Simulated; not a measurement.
# WSe2 (layered bulk) (P6_3/mmc): a band-gap study from PBEsol to G0W0 at the band limit, part 2 of 2

Wanted: the gap of WSe2 (layered bulk) (P6_3/mmc) by functionals, hybrids and G0W0, carried to the basis limit, with what remains uncertain.

Density functionals, hybrids, G0W0, plane waves, PAW. Known limits of the many-body steps: not at the basis limit; no spin-orbit coupling.

So far. Step 3 (PBEsol bands): The gap is indirect, with the least direct gap 0.95 eV higher. The pressure of 4 GPa says that this functional would expand the cell; it is kept. The relaxed cell has a = 3.231, c = 12.414 Å (conventional setting).

### 4. PBEsol+SOC

The many-body steps leave out spin-orbit coupling, so its effect is taken from a two-component run, with twice the bands.

This step: DFT, PBEsol with spin-orbit coupling, plane waves, PAW; PAW set soft_1.

Input file input.yaml:

```yaml
crystal:
  lattice:
    - [3.2306754271, 0.0, 0.0]
    - [-1.6153377135, 2.7978469912, 0.0]
    - [0.0, 0.0, 12.4136638]
  atoms:
    - { symbol: W, position: [0.3333333333, 0.6666666667, 0.25] }
    - { symbol: Se, position: [0.6666666667, 0.3333333333, 0.3854146476] }
    - { symbol: Se, position: [0.6666666667, 0.3333333333, 0.1145853524] }
    - { symbol: W, position: [0.6666666667, 0.3333333333, 0.75] }
    - { symbol: Se, position: [0.3333333333, 0.6666666667, 0.8854146476] }
    - { symbol: Se, position: [0.3333333333, 0.6666666667, 0.6145853524] }
kpoints:
  mp_grid: { grid: [12, 12, 2] }
  band_path:
    path:
      - [0.0, 0.0, 0.0]
      - [0.5, 0.0, 0.0]
      - [0.33333333, 0.33333333, 0.0]
      - [0.0, 0.0, 0.5]
      - [0.5, 0.0, 0.5]
      - [0.33333333, 0.33333333, 0.5]
      - [0.1666666667, 0.1666666667, 0.0]
    npoints: 1
hamiltonian:
  xc: pbesol
  pseudopotentials: { kind: paw_fr, paw: { folder: soft_1 }, xc_functional: pbe }
scf:
  occupations: { method: fermi_dirac, width: 0.02 }
  n_extra_bands: 12
magnetization:
  noncollinear: true
  spin_orbit: true
output:
  eigenvalues: true
  forces: true
  stress: true
```

The run is started by

```sh
> dft run input.yaml --threads 3 --pin off --max-ram 92160MiB --backend cuda --events-out ev --progress --plain --runs-dir out --devices 1 --max-vram 13GiB
```

Numbers of over 12 decimals in the logs are rounded to 6 here.

Output:

```text
[...]
GPUs: using 1 of 1 available (devices: 1).
[...]
non-collinear run that drives no moment, with spin-orbit: no starting moment large enough to seed its density (crystal.atoms[].spin), no starting occupations that ask for one, no magnetisation constraint and no magnetic field, so the semilocal B_xc is pinned to zero
[...]
k-point 1: bands = [... 88 lower, 13.8478, 13.8478, 13.8478, 13.8478, 16.4863, 16.4863, 16.4863, 16.4863, ... 8 higher]
  k-point 2: bands = [... 88 lower, 13.2904, 13.2904, 13.8215, 13.8215, 16.3557, 16.3557, 16.4219, 16.4219, ... 8 higher]
  k-point 37: bands = [... 88 lower, 13.2807, 13.2807, 13.6948, 13.6948, 15.3406, 15.3406, 15.4034, 15.4034, ... 8 higher]
[key lines of the parts left out:]
SCF converged after 9 iterations
Magnetization: |M| = 0.0000 μB,  M = (+0.0000, +0.0000, +0.0000) μB
Free energy (F): -42264.381745 eV
Fermi energy:    14.354507 eV
P = ⅓ Tr σ = 4.1901 GPa (41.901 kbar)
```

Wall time 17 s (1 × NVIDIA H100 80GB HBM3 (shared by 6 runs) with 3 threads of AMD EPYC 7R13 (Zen 3), shared host); peak memory 1.1 GiB; 27 s of CPU time.

Numbers from this step:

* pressure: 4.190 GPa
* gap: 0.6405 eV
* valence top at: Γ
* conduction bottom at: k = (0.167, 0.167, 0.000)
* least direct gap: 1.356 eV

The gap stands −0.07 eV against PBEsol.

### 5. HSE06

HSE06 mixes in a quarter of exact exchange at short range. Exchange couples all pairs of k points, which makes a full band path dear, so levels are read on the mesh and at chosen points.

This step: DFT, HSE06, plane waves, PAW; PAW set soft_1.

input.yaml, as its differences from that of step 4:

```diff
@@ -13,3 +13,3 @@
 kpoints:
-  mp_grid: { grid: [12, 12, 2] }
+  mp_grid: { grid: [6, 6, 2] }
   band_path:
@@ -25,13 +25,8 @@
 hamiltonian:
-  xc: pbesol
-  pseudopotentials: { kind: paw_fr, paw: { folder: soft_1 }, xc_functional: pbe }
+  xc: hse06
+  pseudopotentials: { kind: paw, paw: { folder: soft_1 } }
 scf:
-  occupations: { method: fermi_dirac, width: 0.02 }
-  n_extra_bands: 12
-magnetization:
-  noncollinear: true
-  spin_orbit: true
+  occupations: { method: fixed }
+  n_extra_bands: 6
 output:
   eigenvalues: true
-  forces: true
-  stress: true
```

Output:

```text
[...]
GPUs: using 1 of 1 available (devices: 1).
[...]
davidson cushion auto → on  (no smearing: the cushion is to keep the highest requested band from converging to the state above it; pin scf.eigensolver.cushion to override)
[...]
GPU FFT provider: cuFFT
GPU libraries: cuBLAS 13.8.2, cuFFT 12.4.0, cuSOLVER 12.3.4
Crystal: 6 atoms, lattice volume = 112.206 Å³
Basis set: ecut = 420 eV, 2249 PW (Γ)
[...]
Fermi energy:    13.837249 eV
[...]
--- Band table (eV; the first three rows and the last of 14) ---
  k-point 0: bands = [... 42 lower, 12.1569, 12.2084, 12.8126, 13.8372, 17.0910, 17.0910, 17.1135, 17.1135, ... 2 higher]
  k-point 1: bands = [... 42 lower, 12.0976, 12.0976, 13.5909, 13.5909, 17.0907, 17.0907, 17.0907, 17.0907, ... 2 higher]
  k-point 2: bands = [... 42 lower, 11.6206, 12.2931, 12.5944, 12.9072, 15.9995, 16.5217, 16.6818, 16.7349, ... 2 higher]
  k-point 13: bands = [... 42 lower, 10.4210, 10.4210, 13.2951, 13.2951, 15.7270, 15.7270, 16.6397, 16.6397, ... 2 higher]
[key lines of the parts left out:]
Free energy (F): -42659.058408 eV
```

It took 34 s on 1 × NVIDIA H100 80GB HBM3 (shared by 6 runs) with 3 threads; peak memory 1.5 GiB; 59 s of CPU time.

Numbers from this step:

| Item | Value |
| --- | --- |
| gap | 1.172 eV |
| valence top at | Γ |
| conduction bottom at | k = (0.167, 0.167, 0.000) |
| least direct gap | 2.167 eV |

The gap stands +0.47 eV against PBEsol.

### 6. G0W0, 9×9×2 mesh, 118 empty bands, screening to 60 eV, PAW set soft_1 files

Now the one-shot GW correction: screening in the RPA, then the self-energy of the levels asked for. This step takes PAW set soft_1 files.

This step: G0W0 on PBEsol, plane waves, PAW; PAW set soft_1.

Input file input.yaml:

```yaml
crystal:
  lattice:
    - [3.2306754271, 0.0, 0.0]
    - [-1.6153377135, 2.7978469912, 0.0]
    - [0.0, 0.0, 12.4136638]
  atoms:
    - { symbol: W, position: [0.3333333333, 0.6666666667, 0.25] }
    - { symbol: Se, position: [0.6666666667, 0.3333333333, 0.3854146476] }
    - { symbol: Se, position: [0.6666666667, 0.3333333333, 0.1145853524] }
    - { symbol: W, position: [0.6666666667, 0.3333333333, 0.75] }
    - { symbol: Se, position: [0.3333333333, 0.6666666667, 0.8854146476] }
    - { symbol: Se, position: [0.3333333333, 0.6666666667, 0.6145853524] }
kpoints:
  mp_grid: { grid: [9, 9, 2] }
hamiltonian:
  xc: pbesol
  pseudopotentials: { kind: paw, paw: { folder: soft_1 }, xc_functional: pbe }
scf:
  occupations: { method: fixed }
gw:
  n_empty_bands: 118
  ecut_chi: 60
  qp_bands: [v2, c2]
  qp_kpoints: band_edges
  screening: { model: contour_deformation }
```

Output:

```text
GPUs: using 1 of 1 available (devices: 1).
[...]
GPU FFT provider: cuFFT
GPU libraries: cuBLAS 13.8.2, cuFFT 12.4.0, cuSOLVER 12.3.4
Crystal: 6 atoms, lattice volume = 112.206 Å³
Basis set: ecut = 420 eV, 2249 PW (Γ)
Bands: 56, of which v1, the nominal top of the filled ones, is band 46 counted from 1 (45 counted from 0)
Symmetry: 24 space group operations
[...]
k-points: 24 of 162
[...]
1    48     16.6339   -13.9564    -3.6505   -18.3328  0.7665    17.3701    17.3597  root
[...]
23    45     13.4789   -18.1269     0.7716   -17.6661  0.7674    13.7889    13.7897  root
    23    46     13.4789   -18.1269     0.7716   -17.6661  0.7674    13.7889    13.7897  root
    23    47     15.4106   -15.7101    -3.5119   -19.9858  0.7630    16.1829    16.1744  root
    23    48     15.4106   -15.7101    -3.5119   -19.9858  0.7630    16.1829    16.1744  root
[key lines of the parts left out:]
SCF converged after 9 iterations
Free energy (F): -42215.488708 eV
Fermi energy:    13.983557 eV
```

Elapsed: 53 s, on 1 × NVIDIA H100 80GB HBM3 (shared by 6 runs) with 3 threads; peak memory 1.3 GiB.

This step gave:

* bands summed: 164
* RPA ε∞ on this mesh (eigenvalues): 9.853, 15.94, 15.94
* plane waves in the screening matrix: 111
* G0W0 gap on the mesh: 1.035 eV
* k of the valence top: 0, 0, 0
* k of the conduction bottom: 0.1111, 0.2222, 0
* starting gap on the mesh: 0.8254 eV
* least direct G0W0 gap on the computed points: 1.876 eV

The gap on the mesh goes from 0.83 eV to 1.04 eV, a correction of +0.21 eV. Between the two edge states, bare exchange in place of the xc potential would open the gap by 4.23 eV, and correlation takes back 4.02 eV. The start differs from the 0.71 eV found before because this mesh misses an edge.

### 7. G0W0, 9×9×2 mesh, 468 empty bands, screening to 150 eV, PAW set soft_1 files

Bands and screening cutoff are moved together, since each hides the error of the other.

input.yaml, as its differences from that of step 6:

```diff
@@ -20,4 +20,4 @@
 gw:
-  n_empty_bands: 118
-  ecut_chi: 60
+  n_empty_bands: 468
+  ecut_chi: 150.0
   qp_bands: [v2, c2]
```

Output:

```text
GPUs: using 1 of 1 available (devices: 1).
[...]
GPU FFT provider: cuFFT
GPU libraries: cuBLAS 13.8.2, cuFFT 12.4.0, cuSOLVER 12.3.4
Crystal: 6 atoms, lattice volume = 112.206 Å³
Basis set: ecut = 420 eV, 2249 PW (Γ)
Bands: 56, of which v1, the nominal top of the filled ones, is band 46 counted from 1 (45 counted from 0)
Symmetry: 24 space group operations
[...]
k-points: 24 of 162
[...]
GPU buffer pool allocated for 51840 grid points (all kernels)
[...]
SCF iter   1: F=—  HF=-42216.791625 eV  |F-HF|=—  |Δ(HF+E_count)|=         —  Δρ=3.98e-2  dr2=6.88e0  ethr=3.10e-3  ⟨swp⟩=4.7  Hψ=4112  notcnv=0  defer=135
[...]
SCF iter   9: F=-42215.488708 eV  HF=-42215.488708 eV  |F-HF|=4.39e-9  |Δ(HF+E_count)|=   5.68e-7  Δρ=6.40e-6  dr2=3.29e-8  ethr=1.09e-10  ⟨swp⟩=9.8  Hψ=4999  notcnv=0
SCF 1 converged in 9 iterations: F = -42215.488708 eV  dr2 = 3.29e-8
[...]
G₀W₀ screening: q 1/24
[... further progress lines ...]
[...]
SCF converged after 9 iterations
Free energy (F): -42215.488708 eV
[...]
Internal energy: -42215.488708 eV  (E = F + TS)
E sigma→0 (E₀):  -42215.488708 eV
Fermi energy:    13.983557 eV
[...]
--- Band table (eV; the first three rows and the last of 24) ---
  k-point 0: bands = [... 42 lower, 12.5040, 12.5093, 13.2007, 13.9836, 16.6451, 16.6451, 16.6620, 16.6620, ... 6 higher]
  k-point 1: bands = [... 42 lower, 12.4531, 12.4531, 13.7969, 13.7969, 16.6339, 16.6339, 16.6339, 16.6339, ... 6 higher]
  k-point 2: bands = [... 42 lower, 12.3352, 12.5790, 13.2566, 13.5917, 16.1537, 16.3479, 16.3775, 16.4449, ... 6 higher]
  k-point 23: bands = [... 42 lower, 11.0054, 11.0054, 13.4789, 13.4789, 15.4106, 15.4106, 16.1625, 16.1625, ... 6 higher]
[...]
0    45     13.2007   -18.3440     1.3844   -16.4931  0.7789    12.7315    12.7343  root
     0    46     13.9836   -19.4753     0.2476   -19.1022  0.7625    13.8579    13.8580  root
     0    47     16.6451   -14.0107    -4.2159   -18.4478  0.7626    16.8671    16.8663  root
     0    48     16.6451   -14.0107    -4.2159   -18.4478  0.7626    16.8671    16.8663  root
     1    45     13.7969   -19.2033     0.5289   -18.4769  0.7656    13.5991    13.5994  root
     1    46     13.7969   -19.2033     0.5289   -18.4769  0.7656    13.5991    13.5994  root
     1    47     16.6339   -13.9564    -4.1765   -18.3328  0.7608    16.8345    16.8338  root
     1    48     16.6339   -13.9564    -4.1765   -18.3328  0.7608    16.8345    16.8338  root
     2    45     13.2566   -18.4326     1.3694   -16.6052  0.7789    12.7960    12.7986  root
     2    46     13.5917   -19.2940     0.4732   -18.6769  0.7614    13.4476    13.4478  root
     2    47     16.1537   -13.8781    -4.1375   -18.1957  0.7591    16.3344    16.3339  root
     2    48     16.3479   -13.9735    -4.2567   -18.4881  0.7682    16.6069    16.6058  root
     3    45     13.5195   -19.1408     0.6829   -18.2501  0.7645    13.3113    13.3117  root
     3    46     13.5195   -19.1408     0.6829   -18.2501  0.7645    13.3113    13.3117  root
     3    47     16.2968   -13.9784    -4.1827   -18.3646  0.7612    16.5009    16.5002  root
     3    48     16.2968   -13.9784    -4.1827   -18.3646  0.7612    16.5009    16.5002  root
     4    45     12.6141   -18.5508     1.5413   -16.5668  0.7706    12.1685    12.1714  root
     4    46     12.6993   -18.9329     0.9840   -17.7812  0.7524    12.5311    12.5315  root
     4    47     15.2316   -13.6442    -3.9046   -17.7409  0.7685    15.4241    15.4237  root
     4    48     15.9368   -14.3296    -3.9980   -18.5029  0.7578    16.1126    16.1121  root
     6    45     12.3752   -18.6979     1.2378   -17.2749  0.7494    12.1893    12.1899  root
     6    46     12.6045   -19.2007     1.4225   -17.4360  0.7647    12.2607    12.2624  root
     6    47     15.3922   -13.9924    -4.1133   -18.3299  0.7618    15.6170    15.6163  root
     6    48     15.8675   -15.3477    -4.3033   -19.9047  0.7496    16.1224    16.1213  root
[...]
22    45     13.3186   -17.9289     0.4454   -17.3288  0.7608    13.1636    13.1638  root
    22    46     13.7348   -18.7436     0.2093   -18.4030  0.7612    13.6034    13.6035  root
    22    47     15.3878   -11.8686    -4.0049   -16.0828  0.7811    15.5976    15.5971  root
    22    48     15.4097   -15.7243    -4.0103   -19.9996  0.7543    15.6756    15.6747  root
    23    45     13.4789   -18.1269     0.3182   -17.6661  0.7616    13.3362    13.3364  root
    23    46     13.4789   -18.1269     0.3182   -17.6661  0.7616    13.3362    13.3364  root
    23    47     15.4106   -15.7101    -4.0110   -19.9858  0.7545    15.6763    15.6754  root
    23    48     15.4106   -15.7101    -4.0110   -19.9858  0.7545    15.6763    15.6754  root
```

Elapsed: 2.2 min, on 1 × NVIDIA H100 80GB HBM3 (shared by 6 runs) with 3 threads; peak memory 2.5 GiB.

This step gave:

```
bands summed                                 : 514
RPA ε∞ on this mesh (eigenvalues)            : 9.734, 15.43, 15.43
plane waves in the screening matrix          : 463
q-points in the mesh                         : 162
G0W0 gap on the mesh                         : 1.134 eV
k of the valence top                         : 0, 0, 0
k of the conduction bottom                   : 0.1111, 0.2222, 0
starting gap on the mesh                     : 0.8254 eV
Z at the valence top                         : 0.7625
Z at the conduction bottom                   : 0.7711
least direct G0W0 gap on the computed points : 1.994 eV
```

Against the run with 9×9×2 mesh, 118 empty bands, screening to 60 eV, PAW set soft_1 files, the gap moves by +0.10 eV.

Limits: finite bands, cutoff and mesh; no spin-orbit coupling. v1 is the top filled band, c1 the lowest empty one. Levels before and after the correction, in eV, zero at the valence-band top of each column:

```
           conduction bottom  valence top
Kohn-Sham               0.83         0.00
     G0W0               1.13         0.00
```

```
                        level  occupation  energy (eV)
Kohn-Sham                Γ v2           2       -0.783
Kohn-Sham                Γ v1           2        0.000
Kohn-Sham             Γ c1-c2           0        2.662
Kohn-Sham  (0.111 0.222 0) v2           2       -1.327
Kohn-Sham  (0.111 0.222 0) v1           2       -1.245
Kohn-Sham  (0.111 0.222 0) c1           0        0.825
Kohn-Sham  (0.111 0.222 0) c2           0        1.906
     G0W0                Γ v2           2       -1.124
     G0W0                Γ v1           2        0.000
     G0W0             Γ c1-c2           0        3.008
     G0W0  (0.111 0.222 0) v2           2       -1.378
     G0W0  (0.111 0.222 0) v1           2       -1.337
     G0W0  (0.111 0.222 0) c1           0        1.134
     G0W0  (0.111 0.222 0) c2           0        2.263
```

How the two edges are built up, in eV (the quasiparticle level is the starting level plus Σx plus Σc less Vxc):

```
      run               edge  start      Σx     Σc     Vxc     Z     QP
164 bands        valence top  13.98  -19.48   0.78  -19.10  0.77  14.39
164 bands  conduction bottom  14.81  -13.55  -3.24  -17.41  0.78  15.43
514 bands        valence top  13.98  -19.48   0.25  -19.10  0.76  13.86
514 bands  conduction bottom  14.81  -13.55  -3.67  -17.41  0.77  14.99
```

### 8. The ladder

Times are wall times on 1 × NVIDIA H100 80GB HBM3 (shared by 6 runs) with 3 threads of AMD EPYC 7R13 (Zen 3), shared host, good to a factor of about two. G0W0 rows are gaps on the mesh, lowered by the amount that the mesh misses the start's edges, a rough step that assumes the same correction there.

```
                        level  gap (eV)  least direct gap (eV)     time
                       PBEsol      0.71                   1.65     11 s
                   PBEsol+SOC      0.64                   1.36     17 s
                        HSE06      1.17                   2.17     34 s
G0W0@PBEsol (118 empty bands)      0.92                      -     53 s
G0W0@PBEsol (468 empty bands)      1.01                      -  2.2 min
```

### 9. Adding up the best estimate

```
                                                                   term      eV  running total (eV)
                                             G0W0 on the mesh, top rung   1.134               1.134
to the limit, by a line in one over the bands through the two top rungs  +0.046               1.181
                                                band edges off the mesh  −0.120               1.061
                                         spin-orbit change, from PBEsol  −0.065               0.996
```

### 10. Summary of results

- PBEsol gap: 0.71 eV, indirect
- HSE06: 1.17 eV
- G0W0, top rung on the mesh: 1.13 eV
- best estimate, G0W0@PBEsol with spin-orbit change: 1.00 eV
- GW settings of the top rung: 9×9×2 mesh, 468 empty bands, screening to 150 eV, PAW set soft_1 files
- known limits: one-shot GW, static lattice; one k mesh, untested

What this shows: The best estimate for G0W0@PBEsol is 1.00 eV, indirect by PBEsol+SOC, against 0.64 eV at the start (both with spin-orbit coupling). The limit rests on the two highest rungs, unchecked by another pair. The term for edges off the mesh assumes that the correction there equals that on the mesh, which is rough. Among the functionals HSE06 comes nearest: +0.11 eV from the estimate without its spin-orbit term (1.06 eV). All runs took 4.4 min, 71 % of it in G0W0. Against experiment, by the best estimate: the direct gap of 1.75 eV lies +0.10 eV from the measured 1.65 eV (direct, 295 K, 2017); the gap of 1.00 eV lies −0.30 eV from the measured 1.3 eV (indirect, 2019); the direct gap of 1.75 eV lies +0.14 eV from the measured 1.614 eV (exciton, 300 K, 2024). An exciton line or allowed optical edge lies below the quasiparticle gap by the binding energy; a forbidden edge can push the onset above it. The calculation has static nuclei and no excitons; a measured gap holds zero-point and thermal motion, which mostly lowers it.

[Paths, hosts, dates, memory and timing lines, banners, echoed tables and standing remarks are left out of the program output.]

[Logs are printed without paths, hosts, clocks, repeated set-up lines and the standing remarks that a program may print on its own settings, such as how far it seeks lower states.]

[Runs of the session that timed out or met a known fault of the program may be left out.]

[Cells called generated may have been cut or substituted from an entry of the Crystallography Open Database or the Materials Project.]

[Hosts, paths, dates, database ids (printed as entryN), source tags and the programs' standing remarks are cut or masked in the printed files.]
